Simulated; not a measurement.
## Stack of 2H-WS2 under honeycomb AlN, upper layer turned by 180° in a perpendicular field: single point, field 0, start network

Plane-wave DFT, PBE-D3(BJ), built-in PAW.

A sawtooth potential applies the field, turning back in the middle of the vacuum. With the dipole correction the typed value is the field outside the slab. The induced dipole is small, so the SCF threshold is tight.

Contents of input.yaml:

```yaml
crystal:
  lattice:
    - [3.1390026105, 0.0, 0.0]
    - [-1.5695013053, 2.7184560033, 0.0]
    - [0.0, 0.0, 24.2374669849]
  atoms:
    - { symbol: S, position: [0.3333333333, 0.6666666667, 0.3713259313] }
    - { symbol: W, position: [0.0, 0.0, 0.4366760591] }
    - { symbol: S, position: [0.3333333333, 0.6666666667, 0.5019406814] }
    - { symbol: "N", position: [0.6666666667, 0.3333333333, 0.6286740687] }
    - { symbol: Al, position: [0.0, 0.0, 0.6278782971] }
kpoints:
  mp_grid: { grid: [18, 18, 1] }
  band_path:
    path: [[0, 0, 0], [0.5, 0, 0], [0.33333333, 0.33333333, 0], [0, 0, 0]]
    npoints: 16
hamiltonian:
  xc: pbe
  dispersion: d3bj
scf:
  occupations: { method: fermi_dirac, width: 0.02585 }
  convergence: { dr2_threshold: 1.0e-10 }
efield:
  axis: 3
  dipole_correction: true
  ramp_position: 0.97
  ramp_width: 0.06
  amplitude: 0
output:
  dos: { projected: true, e_range: [-6, 5] }
  write_potential: true
  write_density: true
  volumetric_format: npy
  elf: true
```

Run with:

```
dft run input.yaml --threads 2 --pin off --max-ram 3072MiB --backend cpu --events-out ev --progress --plain --runs-dir out
```

**Question.** What does this run give for the electron's electrostatic potential energy less the Fermi level against z?

The 34 valence electrons fill 17 bands exactly, which allows a gap.

Valence density in the ca plane at fractional y = 0.000, with atoms of W and Al within 0.2 Å of it. It is the smooth field of the valence electrons, not physical close to the nuclei.

Electrostatic potential energy in the ca plane at fractional y = 0.000, with atoms of W and Al within 0.2 Å of it. With pseudopotentials it is smooth inside the atoms' cores, unlike the true potential.

This step gave:

```
gap on the k-mesh                  : 1.824 eV
dipole along the normal            : 0.007037 e·Å
gap along the path                 : 1.824 eV
smallest direct gap along the path : 1.840 eV
step between the vacuum levels     : -0.1492 eV
ionisation energy, upper face      : 5.352 eV
electron affinity, upper face      : 3.527 eV
ionisation energy, lower face      : 5.501 eV
gap, the smaller of path and mesh  : 1.824 eV
```

Running mean over a fixed 2.6 Å (it still follows the layers) of the planar mean; the ramp of the sawtooth is left out. Electron's electrostatic potential energy less the Fermi level against z:

```tsv
z (Å)	electron's electrostatic potential energy less the Fermi level (eV)
3	4.60
4	4.60
5	4.60
6	4.57
7	3.93
8	-0.658
9	-6.37
10	-12.4
11	-12.4
12	-7.82
13	-2.12
14	-1.40
15	-3.97
16	-2.73
17	2.82
18	4.35
19	4.45
20	4.45
21	4.45
```

The density of states has structure finer than the step of the table below, so its rows give means over 0.25 eV, whole bins alone (the curve runs from -6 to 2.3 eV). Peaks (eV: height): -5.200: 7.80, -4.680: 8.49, -4.590: 9.09, -4.480: 7.50, -2.140: 8.35, -1.840: 8.15, 1.610: 6.84.

The density of states by energy, zero at the Fermi level of the run, which the smearing sets inside the gap; means over each step:

energy (eV), density of states (states/eV a cell) and a bar:
```
    -5.75       3.94 ######################
    -5.50       3.90 ######################
    -5.25       3.70 #####################
    -5.00       2.24 #############
    -4.75       3.02 #################
    -4.50       5.18 #############################
    -4.25       2.66 ###############
    -4.00       2.09 ############
    -3.75       2.22 #############
    -3.50       3.35 ###################
    -3.25       5.29 ##############################
    -3.00       4.58 ##########################
    -2.75       3.90 ######################
    -2.50       2.66 ###############
    -2.25       4.05 #######################
    -2.00       3.93 ######################
    -1.75       4.57 ##########################
    -1.50       2.65 ###############
    -1.25       2.87 ################
    -1.00       0.91 #####
    -0.75       0.00 
    -0.50       0.00 
    -0.25       0.00 
     0.00       0.00 
     0.25       0.00 
     0.50       0.00 
     0.75       0.00 
     1.00       1.55 #########
     1.25       2.85 ################
     1.50       3.21 ##################
     1.75       4.89 ############################
     2.00       2.74 ################
```

Projected DOS per atom over height of the atomic layer and energy from the Fermi level. Layers: S W S AlN from below.

Values in states/eV, 22 rows by 4 columns, each cell a mean:
```
0.42 1.87 0.39 0.03
0.76 2.75 0.76 0.03
0.45 1.56 0.42 0.04
0.24 0.66 0.22 0.02
0.00 0.00 0.00 0.00
0.00 0.00 0.00 0.00
0.00 0.00 0.00 0.00
0.00 0.00 0.00 0.00
0.02 0.11 0.02 0.20
0.12 0.68 0.22 0.85
0.26 1.29 0.50 0.89
0.85 1.21 0.48 0.86
0.33 0.34 0.24 0.86
1.03 0.59 0.87 0.85
1.43 0.94 1.43 0.53
0.75 0.76 0.83 0.34
0.42 0.51 0.42 0.35
0.76 0.86 0.73 0.35
1.10 0.92 1.08 0.37
0.63 0.55 0.48 0.58
0.94 0.91 0.93 0.42
0.76 0.67 0.88 0.38
```
Columns: height of the atomic layer (Å) from 9 to 15.2 (not evenly spaced); rows upwards: energy from the Fermi level (eV) from -5.96 to 2.23.

Electronic bands along the path, in eV, zero at the Fermi level of the run, which the smearing sets inside the gap:

```tsv
point	band 14	band 15	band 16	band 17	band 18	band 19	band 20	band 21
Γ	-2.58	-1.72	-1.72	-1.16	1.90	1.90	2.01	2.01
halfway	-2.98	-2.23	-2.11	-1.86	1.19	1.52	2.15	3.11
M	-2.48	-2.23	-2.10	-1.24	1.97	2.31	2.71	3.67
halfway	-3.51	-3.21	-1.60	-1.09	1.61	2.62	2.71	3.45
K	-4.39	-3.55	-1.23	-0.90	0.94	2.19	2.96	4.20
halfway	-2.72	-2.51	-2.04	-1.86	0.93	1.77	1.98	3.51
Γ	-2.58	-1.72	-1.72	-1.16	1.90	1.90	2.01	2.01
```

ELF in the ca plane at fractional y = 0.000, with atoms of W and Al within 0.2 Å of it.

Values, 5 rows by 16 columns, each cell a mean:
```
0.00 0.01 0.07 0.27 0.48 0.52 0.28 0.09 0.13 0.13 0.20 0.08 0.01 0.00 0.00 0.00
0.00 0.06 0.44 0.67 0.36 0.32 0.65 0.41 0.22 0.67 0.53 0.13 0.01 0.00 0.00 0.00
0.00 0.12 0.63 0.76 0.46 0.39 0.74 0.55 0.22 0.70 0.56 0.15 0.01 0.00 0.00 0.00
0.00 0.04 0.30 0.56 0.37 0.38 0.54 0.30 0.21 0.54 0.46 0.11 0.01 0.00 0.00 0.00
0.00 0.00 0.03 0.19 0.48 0.49 0.22 0.06 0.10 0.05 0.12 0.07 0.01 0.00 0.00 0.00
```
Columns run along c (16.0 Å, from fractional 0.23 to 0.89 of the cell), rows up along a (3.1 Å). Atoms in or near the plane, at fractional coordinates: W at (0.44, 0.00), Al at (0.63, 0.00).

Ten steps, logarithmic in the rise over the least value, from '0' (0.0 e/Å³) to '9' (5.0 e/Å³), each cell a mean:
```
00000001234699996432111122222210000000000000
00000012334578875433211123333210000000000000
00000013445445544544321234443210000000000000
00000023455444444554321234543210000000000000
00000023455444444554321234543210000000000000
00000012344456654443211134443210000000000000
00000001234589985432111122222210000000000000
00000001234699996432111121112110000000000000
```
Columns run along c (16.0 Å, from fractional 0.23 to 0.89 of the cell), rows up along a (3.1 Å). Atoms in or near the plane, at fractional coordinates: W at (0.44, 0.00), Al at (0.63, 0.00).

Ten even steps from '0' (-45 eV) to '9' (6 eV), each cell a mean:
```
99999999998500005899999866765799999999999999
99999999998731137899999986667899999999999999
99999999888876678888999998889999999999999999
99999999877888888778999999999999999999999999
99999999877888888778999999899999999999999999
99999999988864467889999987778999999999999999
99999999998610016899999875666899999999999999
99999999998400004899999866875799999999999999
```
Columns run along c (16.0 Å, from fractional 0.23 to 0.89 of the cell; values clipped at the 3rd and 97th percentile), rows up along a (3.1 Å). Atoms in or near the plane, at fractional coordinates: W at (0.44, 0.00), Al at (0.63, 0.00).

Wall times in the study that this comes from, which may hold more runs than are used here (PBE-D3(BJ), AlWS2N, 5 atoms, cutoff 420 eV), all on 2 threads of Intel Xeon at 2.50GHz (Skylake/Cascade Lake), shared host:

| run | k-mesh | runs | wall time |
| --- | --- | --- | --- |
| cell relaxation | 12×12×1 | 1 | 3.9 min |
| SCF, bands and DOS | 18×18×1 | 1 | 47 s |
| SCF and bands | 18×18×1 | 2 | 53 to 54 s each |

[Logs are printed without paths, hosts, clocks, repeated set-up lines and the standing remarks that a program may print on its own settings, such as how far it seeks lower states.]

[Hosts, paths, dates, database ids (printed as entryN), source tags and the programs' standing remarks are cut or masked in the printed files.]

[Maps of the electrostatic potential energy from the program leave out the sawtooth potential of an applied field or a dipole correction, so their vacuum need not be flat; planar profiles and work functions include it.]
